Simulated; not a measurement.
# Br on Au(111): change of the work function, part 2 of 3

Aim: the work function of Au(111) at several coverages of Br (fcc site), and the dipole that each adsorbate carries.

Plane-wave DFT, PBE, built-in PAW.

So far, work function, upper face (eV): step 2 (the clean slab) 5.16.

## (3) The covered slab, k-mesh 6×6×1, coverage 0.25 ML

System of this step: Br/Au(111). The cell holds 17 atoms: 16 Au and 1 Br. Cell: a = 5.770 Å, b = 5.770 Å, c = 27.336 Å, α = 90.0°, β = 90.0°, γ = 60.0°. Vacuum lies along c.

The clean slab as it ended is repeated in the plane and the adsorbate is set on one face; the cell's size fixes the coverage, and the k-mesh shrinks with it to keep the sampling density about even. Adsorbate and upper layers relax, since the dipole depends on the height.

File input.yaml:

```yaml
crystal:
  lattice:
    - [5.7699913344, 0.0, 0.0]
    - [2.8849956672, 4.9969590752, 0.0]
    - [0.0, 0.0, 27.3361817334]
  atoms:
    - { symbol: Au, position: [0.0, 0.0, 0.3292339833] }
    - { symbol: Au, position: [0.1666666667, 0.1666666667, 0.4154050924] }
    - { symbol: Au, position: [0.3333333333, 0.3333333333, 0.5045545385] }
    - { symbol: Au, position: [0.0, 0.0, 0.5959899363] }
    - { symbol: Au, position: [0.0, 0.5, 0.3292339833] }
    - { symbol: Au, position: [0.1666666667, 0.6666666667, 0.4154050924] }
    - { symbol: Au, position: [0.3333333333, 0.8333333333, 0.5045545385] }
    - { symbol: Au, position: [0.0, 0.5, 0.5959899363] }
    - { symbol: Au, position: [0.5, 0.0, 0.3292339833] }
    - { symbol: Au, position: [0.6666666667, 0.1666666667, 0.4154050924] }
    - { symbol: Au, position: [0.8333333333, 0.3333333333, 0.5045545385] }
    - { symbol: Au, position: [0.5, 0.0, 0.5959899363] }
    - { symbol: Au, position: [0.5, 0.5, 0.3292339833] }
    - { symbol: Au, position: [0.6666666667, 0.6666666667, 0.4154050924] }
    - { symbol: Au, position: [0.8333333333, 0.8333333333, 0.5045545385] }
    - { symbol: Au, position: [0.5, 0.5, 0.5959899363] }
    - { symbol: Br, position: [0.1666666667, 0.1666666667, 0.6707660167] }
kpoints:
  mp_grid: { grid: [6, 6, 1] }
hamiltonian:
  xc: pbe
scf:
  occupations: { method: fermi_dirac, width: 0.1 }
  convergence: { dr2_threshold: 1.0e-08 }
efield:
  axis: 3
  dipole_correction: true
  ramp_position: 0.97
  ramp_width: 0.06
relax:
  f_tol: 0.02
  max_steps: 60
  constraints: [{ sites: [0, 1, 4, 5, 8, 9, 12, 13] }]
output:
  dos: { projected: true, e_range: [-8, 4] }
  write_potential: true
  write_density: true
  volumetric_format: npy
  elf: true
```

On the command line:

```console
$ dft run input.yaml --threads 4 --pin off --max-ram 6144MiB --backend cpu --events-out ev --progress --plain --runs-dir out
```

Numbers of over 12 decimals in the logs are rounded to 6 here.

Output:

```text
[...]
Crystal: 17 atoms, lattice volume = 788.168 Å³
Basis set: ecut = 420 eV, 15535 PW (Γ), exchange–correlation on 80×80×384 points (8 copies of the dense FFT grid, shifted against one another)
Bands: 187, of which v1, the nominal top of the filled ones, is band 156 counted from 1 (155 counted from 0)
Symmetry: 6 space group operations
[...]
k-points: 7 of 36 (time reversal used)
[...]
SCF iter   1: F=—  HF=-213170.374591 eV  |F-HF|=—  |Δ(HF+E_count)|=         —  Δρ=2.54e-3  dr2=1.40e0  ethr=1.77e-3  p=-0.070 e·Å  D=-1.60e-2 V/Å  ΔV_dip=0.44 eV  dr2_dipole=6.58e-1  V_vac-E_F(+/−)=5.01/4.57 eV  ⟨swp⟩=7.4  Hψ=5698  notcnv=0  defer=98
[...]
SCF iter   9: F=-213170.324722 eV  HF=-213170.324722 eV  |F-HF|=2.24e-8  |Δ(HF+E_count)|=   9.20e-8  Δρ=8.32e-7  dr2=9.51e-9  ethr=3.22e-12  p=0.007 e·Å  D=1.70e-3 V/Å  ΔV_dip=-0.05 eV  dr2_dipole=5.75e-12  V_vac-E_F(+/−)=5.09/5.14 eV  ⟨swp⟩=20.0  Hψ=11484  notcnv=0
SCF 1 converged in 9 iterations: F = -213170.324722 eV  dr2 = 9.51e-9
[...]
relax step   1: F+E_penalty+E_count = -213170.32472213 eV  Δ(F+E_penalty+E_count) = +0.000e0 eV  max|allowed force component| = 1.593e0 eV/Å  Δτ_max = 0.0000 Å  (9 SCF iters, accepted)
[...]
SCF iter   9: F=-213170.444498 eV  HF=-213170.444498 eV  |F-HF|=1.97e-8  |Δ(HF+E_count)|=   3.28e-8  Δρ=5.82e-7  dr2=3.74e-9  ethr=3.22e-12  p=-0.077 e·Å  D=-1.76e-2 V/Å  ΔV_dip=0.48 eV  dr2_dipole=8.60e-10  V_vac-E_F(+/−)=5.62/5.14 eV  ⟨swp⟩=17.4  Hψ=10519  notcnv=0
SCF 2 converged in 9 iterations: F = -213170.444498 eV  dr2 = 3.74e-9
relax step   2: F+E_penalty+E_count = -213170.44449804 eV  Δ(F+E_penalty+E_count) = -1.198e-1 eV  max|allowed force component| = 9.580e-1 eV/Å  Δτ_max = 0.1916 Å  (9 SCF iters, accepted)
SCF iter   1: F=—  HF=-213170.559221 eV  |F-HF|=—  |Δ(HF+E_count)|=         —  Δρ=1.52e-3  dr2=1.97e-2  ethr=3.54e-4  p=-0.077 e·Å  D=-1.76e-2 V/Å  ΔV_dip=0.48 eV  dr2_dipole=2.46e-4  V_vac-E_F(+/−)=5.62/5.14 eV  ⟨swp⟩=4.3  Hψ=2625  notcnv=0  defer=133
[...]
SCF iter   8: F=-213170.554869 eV  HF=-213170.554869 eV  |F-HF|=1.20e-8  |Δ(HF+E_count)|=   5.55e-8  Δρ=5.99e-7  dr2=7.92e-9  ethr=3.22e-12  p=-0.070 e·Å  D=-1.60e-2 V/Å  ΔV_dip=0.44 eV  dr2_dipole=2.59e-10  V_vac-E_F(+/−)=5.58/5.14 eV  ⟨swp⟩=14.7  Hψ=11020  notcnv=0
SCF 3 converged in 8 iterations: F = -213170.554869 eV  dr2 = 7.92e-9
relax step   3: F+E_penalty+E_count = -213170.55486892 eV  Δ(F+E_penalty+E_count) = -1.104e-1 eV  max|allowed force component| = 1.358e-1 eV/Å  Δτ_max = 0.0601 Å  (8 SCF iters, accepted)
[...]
relax step   4: F+E_penalty+E_count = -213170.55754096 eV  Δ(F+E_penalty+E_count) = -2.672e-3 eV  max|allowed force component| = 3.152e-2 eV/Å  Δτ_max = 0.0118 Å  (7 SCF iters, accepted)
SCF iter   1: F=—  HF=-213170.556925 eV  |F-HF|=—  |Δ(HF+E_count)|=         —  Δρ=1.51e-4  dr2=1.56e-3  ethr=2.45e-7  p=-0.071 e·Å  D=-1.62e-2 V/Å  ΔV_dip=0.44 eV  dr2_dipole=7.05e-4  V_vac-E_F(+/−)=5.58/5.14 eV  ⟨swp⟩=3.9  Hψ=2937  notcnv=0  defer=10
[...]
SCF iter   6: F=-213170.557676 eV  HF=-213170.557676 eV  |F-HF|=1.74e-8  |Δ(HF+E_count)|=   4.07e-9  Δρ=7.07e-7  dr2=7.92e-9  ethr=3.22e-12  p=-0.074 e·Å  D=-1.71e-2 V/Å  ΔV_dip=0.47 eV  dr2_dipole=2.56e-10  V_vac-E_F(+/−)=5.60/5.14 eV  ⟨swp⟩=13.6  Hψ=10181  notcnv=0
SCF 5 converged in 6 iterations: F = -213170.557676 eV  dr2 = 7.92e-9
relax step   5: F+E_penalty+E_count = -213170.55767641 eV  Δ(F+E_penalty+E_count) = -1.355e-4 eV  max|allowed force component| = 8.281e-3 eV/Å  Δτ_max = 0.0078 Å  (6 SCF iters, accepted)
NSCF: frozen V_eff on 7 k-points
[...]
WARN: The output density's exchange-correlation potential varies sharply where the density is thin. Do not read a vacuum level from v_tot or v_xc, or from such a field of the output density. On a cell that repeats whose density bears no net charge and no dipole along the vacuum's axis use v_es (v_loc + v_h of the components); under efield.dipole_correction with no amplitude use v_es + v_field, which holds any externa [...]
SCF converged after 6 iterations
Free energy (F): -213170.557676 eV
[...]
Internal energy: -213170.354173 eV  (E = F + TS)
E sigma→0 (E₀):  -213170.455925 eV
Entropy (-TS):   -0.203504 eV (-11.971 meV/atom)
Fermi energy:    3.946380 eV
Dipole field:    D = -0.017052 V/Å  (p = -0.074274 e·Å, saw-weighted, corrected)
Work function:   Φ+ = 5.6038 eV   Φ− = 5.1377 eV
[...]
--- Forces (eV/Å), atoms counted from 1 ---
  atom   1  Au     0.01062577     0.00613479    -0.49691576
  atom   2  Au     0.00000000     0.00000000     0.41638471
  atom   3  Au    -0.00004569    -0.00002638     0.00120922
  atom   4  Au     0.00182600     0.00105424     0.00186584
  atom   5  Au    -0.00000000    -0.01226958    -0.49691576
  atom   6  Au    -0.08442339     0.04874187     0.51995736
  atom   7  Au     0.00000000     0.00005275     0.00120922
  atom   8  Au    -0.00000000    -0.00210848     0.00186584
  atom   9  Au    -0.01062577     0.00613479    -0.49691576
  atom  10  Au     0.00000000    -0.09748374     0.51995736
  atom  11  Au     0.00004569    -0.00002638     0.00120922
  atom  12  Au    -0.00182600     0.00105424     0.00186584
  atom  13  Au    -0.00000000     0.00000000    -0.48656326
  atom  14  Au     0.08442339     0.04874187     0.51995736
  atom  15  Au    -0.00000000    -0.00000000     0.00150720
  atom  16  Au    -0.00000000    -0.00000000    -0.00141321
  atom  17  Br     0.00000000     0.00000000    -0.00828052
  max |Σ_I F_I| component: 1.51e-5 eV/Å
--- Band table (eV; the first three rows and the last of 7) ---
  k-point 0: bands = [... 152 lower, 3.9438, 4.0043, 4.0043, 4.4359, 4.9108, 4.9108, 4.9658, 5.2953, ... 27 higher]
  k-point 1: bands = [... 152 lower, 3.0782, 3.5565, 3.9565, 3.9647, 4.4742, 4.5013, 4.6373, 5.1024, ... 27 higher]
  k-point 2: bands = [... 152 lower, 2.7634, 3.5749, 3.9259, 3.9288, 4.1511, 4.5201, 4.6838, 5.4733, ... 27 higher]
  k-point 6: bands = [... 152 lower, 2.3020, 2.4893, 3.2414, 3.2649, 3.7907, 5.0134, 5.0930, 5.4335, ... 27 higher]
--- Relaxed structure (5 steps of the walk, 5 accepted, 0 SCFs on fresh bases) ---
  F+E_penalty+E_count = -213170.55767641 eV   max|allowed force component| = 8.281e-3 eV/Å
  atoms:
    - { symbol: Au, position: [-1.795949010449182e-17, -1.7959490104491818e-17, 0.329234] }
    - { symbol: Au, position: [0.166667, 0.166667, 0.415405] }
    - { symbol: Au, position: [0.332454, 0.332454, 0.503888] }
    - { symbol: Au, position: [-0.00215011, -0.00215011, 0.596161] }
    - { symbol: Au, position: [2.7755575615628914e-17, 0.500000, 0.329234] }
    - { symbol: Au, position: [0.166667, 0.666667, 0.415405] }
    - { symbol: Au, position: [0.332454, 0.835092, 0.503888] }
    - { symbol: Au, position: [-0.00215011, 0.504300, 0.596161] }
    - { symbol: Au, position: [0.500000, -1.7959490104491818e-17, 0.329234] }
    - { symbol: Au, position: [0.666667, 0.166667, 0.415405] }
    - { symbol: Au, position: [0.835092, 0.332454, 0.503888] }
    - { symbol: Au, position: [0.504300, -0.00215011, 0.596161] }
    - { symbol: Au, position: [0.500000, 0.500000, 0.329234] }
    - { symbol: Au, position: [0.666667, 0.666667, 0.415405] }
    - { symbol: Au, position: [0.833333, 0.833333, 0.508086] }
    - { symbol: Au, position: [0.500000, 0.500000, 0.591199] }
    - { symbol: Br, position: [0.166667, 0.166667, 0.678716] }
```

Wall time 48 s (4 threads of AMD EPYC 9R45, shared host); peak memory 3.4 GiB; 3.1 min of CPU time.

This run has no spin polarisation although its electron count is odd.

Relaxation path:

```csv
step,energy less that of the first step (eV),largest force component (eV/Å)
1,0.0000,1.5931
2,-0.1198,0.9580
3,-0.2301,0.1358
4,-0.2328,0.0315
5,-0.2330,0.0083
```

Forces are held to the 6 operations that the run works with; a distortion that breaks them can't arise in this run.

The atoms that moved most (Å):

```csv
atom,dx,dy,dz,length
Br17,0.000,0.000,0.217,0.217
Au16,0.000,0.000,-0.131,0.131
Au15,0.000,0.000,0.097,0.097
Au12,0.019,-0.011,0.005,0.022
Au4,-0.019,-0.011,0.005,0.022
Au8,0.000,0.021,0.005,0.022
Au3,-0.008,-0.004,-0.018,0.020
Au11,0.008,-0.004,-0.018,0.020
```

Final coordinates:

```cif
data_structure
_symmetry_space_group_name_H-M 'P 1'
_symmetry_Int_Tables_number 1
_cell_length_a 5.7700
_cell_length_b 5.7700
_cell_length_c 27.3362
_cell_angle_alpha 90.000
_cell_angle_beta 90.000
_cell_angle_gamma 60.000
_cell_volume 788.17
loop_
_atom_site_label
_atom_site_type_symbol
_atom_site_fract_x
_atom_site_fract_y
_atom_site_fract_z
_atom_site_occupancy
Au1 Au 0.00000 0.00000 0.32923 1
Au2 Au 0.16667 0.16667 0.41541 1
Au3 Au 0.33245 0.33245 0.50389 1
Au4 Au 0.99785 0.99785 0.59616 1
Au5 Au 0.00000 0.50000 0.32923 1
Au6 Au 0.16667 0.66667 0.41541 1
Au7 Au 0.33245 0.83509 0.50389 1
Au8 Au 0.99785 0.50430 0.59616 1
Au9 Au 0.50000 0.00000 0.32923 1
Au10 Au 0.66667 0.16667 0.41541 1
Au11 Au 0.83509 0.33245 0.50389 1
Au12 Au 0.50430 0.99785 0.59616 1
Au13 Au 0.50000 0.50000 0.32923 1
Au14 Au 0.66667 0.66667 0.41541 1
Au15 Au 0.83333 0.83333 0.50809 1
Au16 Au 0.50000 0.50000 0.59120 1
Br17 Br 0.16667 0.16667 0.67872 1
```

Numbers from this step:

```yaml
energy_at_zero_smearing: -213170.4559 eV
work_function_upper_face: 5.604 eV
work_function_lower_face: 5.138 eV
dipole_along_the_normal: -0.07427 e·Å
step_between_the_vacuum_levels: 0.4661 eV
```

Running mean over 2.356 Å of the planar mean; the ramp of the sawtooth is left out. The electron's electrostatic potential energy less the Fermi level by z:

```csv
z (Å),electron's electrostatic potential energy less the Fermi level (eV)
3.5,5.14
4.0,5.14
4.5,5.14
5.0,5.13
5.5,5.12
6.0,5.07
6.5,4.88
7.0,4.07
7.5,1.10
8.0,-3.43
8.5,-7.05
9.0,-8.27
9.5,-8.54
10.0,-8.63
10.5,-8.69
11.0,-8.72
11.5,-8.64
12.0,-8.23
12.5,-7.90
13.0,-8.03
13.5,-8.47
14.0,-8.50
14.5,-8.00
15.0,-7.67
15.5,-7.85
16.0,-8.28
16.5,-8.05
17.0,-6.30
17.5,-3.06
18.0,0.143
18.5,1.80
19.0,2.43
19.5,3.36
20.0,4.61
20.5,5.38
21.0,5.56
21.5,5.59
22.0,5.60
22.5,5.60
23.0,5.60
23.5,5.60
24.0,5.60
```

The density of states has structure finer than the step of the table below, so its rows give means over 0.25 eV, whole bins alone (the curve runs from -8 to 1.98 eV). Peaks (eV: height): -5.440: 57.5, -4.390: 52.5, -4.270: 58.8, -4.180: 59.4, -4.090: 61.2, -3.040: 62.5, -2.230: 52.6.

The density of states by energy, zero at the Fermi level; means over each step:

```csv
energy (eV),density of states (states/eV a cell)
-7.75,2.90
-7.50,2.55
-7.25,2.64
-7.00,7.32
-6.75,8.64
-6.50,18.7
-6.25,24.4
-6.00,32.5
-5.75,23.7
-5.50,26.7
-5.25,22.9
-5.00,28.7
-4.75,34.9
-4.50,35.8
-4.25,47.3
-4.00,41.8
-3.75,28.8
-3.50,33.4
-3.25,31.1
-3.00,40.4
-2.75,37.5
-2.50,33.6
-2.25,41.0
-2.00,36.9
-1.75,22.2
-1.50,11.1
-1.25,8.37
-1.00,3.81
-0.75,5.28
-0.50,5.10
-0.25,4.61
0.00,4.77
0.25,5.47
0.50,5.79
0.75,6.50
1.00,2.66
1.25,5.52
1.50,5.54
1.75,3.96
```

Projected DOS per atom over height of the atomic layer and energy from the Fermi level. Layers: Au4 Au4 Au4 Au4 Br from below.

Ten even steps from '0' (0.02 states/eV) to '9' (3.11 states/eV), each cell a mean:
```
00000
00000
00000
00010
00000
00001
10002
11126
56544
87672
86693
74673
74573
98893
67771
45651
44540
57640
25420
12210
00000
00000
```
Columns: height of the atomic layer (Å) from 9 to 18.6; rows upwards: energy from the Fermi level (eV) from -7.96 to 1.95.

Valence density in the ca plane at fractional y = 0.167, with atoms of Au and Br within 0.2 Å of it. It is the smooth field of the valence electrons, not physical close to the nuclei.

Ten steps, logarithmic in the rise over the least value, from '0' (0 e/Å³) to '9' (13 e/Å³), each cell a mean:
```
43222222123554322355431122210000000000000000
42222222123554322355431100000000000000000000
32234553222343211234321000000000000000000000
22257886322222111222210000000000000000000000
12368997421121111112110000000000000000000000
22358997421222111122210000000000000000000000
22246775322332211233321000000000000000000000
42223432223454222345421000000000000000000000
43212222123554322355431111100000000000000000
42223432223454322344422233321000000000000000
22246775322333211223222344432000000000000000
22358997421222111112123443442100000000000000
12368997421221111111123442343100000000000000
22257886322222111122222444442100000000000000
32234553222343211234322334431000000000000000
```
Columns run along c (16.0 Å, from fractional 0.34 to 0.93 of the cell), rows up along a (5.8 Å). Atoms in or near the plane, at fractional coordinates: Au at (0.42, 0.17), Au at (0.42, 0.67), Br at (0.68, 0.17).

ELF in the ca plane at fractional y = 0.167, with atoms of Au and Br within 0.2 Å of it. It is the smooth field of the valence electrons, not physical close to the nuclei.

Values, 8 rows by 16 columns, each cell a mean:
```
0.27 0.20 0.21 0.23 0.41 0.22 0.32 0.34 0.26 0.61 0.37 0.05 0.00 0.00 0.00 0.00
0.22 0.36 0.40 0.21 0.28 0.18 0.24 0.27 0.10 0.09 0.07 0.01 0.00 0.00 0.00 0.00
0.20 0.52 0.59 0.22 0.19 0.12 0.17 0.20 0.07 0.00 0.00 0.00 0.00 0.00 0.00 0.00
0.22 0.38 0.42 0.21 0.27 0.17 0.23 0.27 0.10 0.07 0.05 0.01 0.00 0.00 0.00 0.00
0.27 0.20 0.21 0.23 0.40 0.22 0.32 0.34 0.25 0.58 0.35 0.05 0.00 0.00 0.00 0.00
0.22 0.36 0.41 0.21 0.29 0.18 0.23 0.23 0.60 0.78 0.65 0.12 0.01 0.00 0.00 0.00
0.20 0.52 0.59 0.22 0.20 0.13 0.15 0.18 0.56 0.23 0.74 0.16 0.01 0.00 0.00 0.00
0.22 0.38 0.42 0.21 0.27 0.18 0.22 0.22 0.61 0.75 0.66 0.13 0.01 0.00 0.00 0.00
```
Columns run along c (16.0 Å, from fractional 0.34 to 0.93 of the cell), rows up along a (5.8 Å). Atoms in or near the plane, at fractional coordinates: Au at (0.42, 0.17), Au at (0.42, 0.67), Br at (0.68, 0.17).

Electrostatic potential energy in the ca plane at fractional y = 0.167, with atoms of Au and Br within 0.2 Å of it. With pseudopotentials it is smooth inside the atoms' cores, unlike the true potential.

Values in eV, 8 rows by 16 columns, each cell a mean:
```
 -2   4   3   2 -18   2  -7  -9   7   7   9   9   9   9   9   9
  3 -14 -19   4  -3   5   1   1   8   9   9   9   9   9   9   9
  5 -33 -40   3   5   7   6   6   8   9   9   9   9   9   9   9
  3 -15 -21   4  -1   5   1   1   8   9   9   9   9   9   9   9
 -2   4   3   2 -17   2  -7  -9   7   7   9   9   9   9   9   9
  3 -14 -19   3  -3   5   2   1  -4 -21   6   9   9   9   9   9
  5 -33 -40   3   5   7   6   5 -22 -45   0   9   9   9   9   9
  3 -16 -21   4  -1   5   2   1  -6 -24   6   9   9   9   9   9
```
Columns run along c (16.0 Å, from fractional 0.34 to 0.93 of the cell; values clipped at the 3rd and 97th percentile), rows up along a (5.8 Å). Atoms in or near the plane, at fractional coordinates: Au at (0.42, 0.17), Au at (0.42, 0.67), Br at (0.68, 0.17).

The relaxation took 5 steps and lowered the energy by 0.23 eV; the largest force on the free atoms ends at 0.0083 eV/Å.

By hand: a sheet of dipoles makes a step −p/(ε₀A) in the electron's potential. With e/ε₀ = 180.95 V·Å, p = -0.07427 e·Å and A = 28.83 Å², that is −180.95 × (-0.07427) / 28.83 = +0.466 eV, and the two vacuum levels of the run differ by +0.466 eV.

The covered face has 5.60 eV, +0.44 eV against the clean one; the bare back face has moved by +0.05 eV, a measure of how thin the slab is.

(Part 2 of 3 ends here.)

[Logs are printed without paths, hosts, clocks, repeated set-up lines and the standing remarks that a program may print on its own settings, such as how far it seeks lower states.]

[Hosts, paths, dates, database ids (printed as entryN), source tags and the programs' standing remarks are cut or masked in the printed files.]

[Maps of the electrostatic potential energy from the program leave out the sawtooth potential of an applied field or a dipole correction, so their vacuum need not be flat; planar profiles and work functions include it.]

[The density of states shown here was stored with 400 of the rows of the run's finer table, so its peaks can read low, often by over a quarter, or be missed, and its means over a window can be off by a tenth or more.]
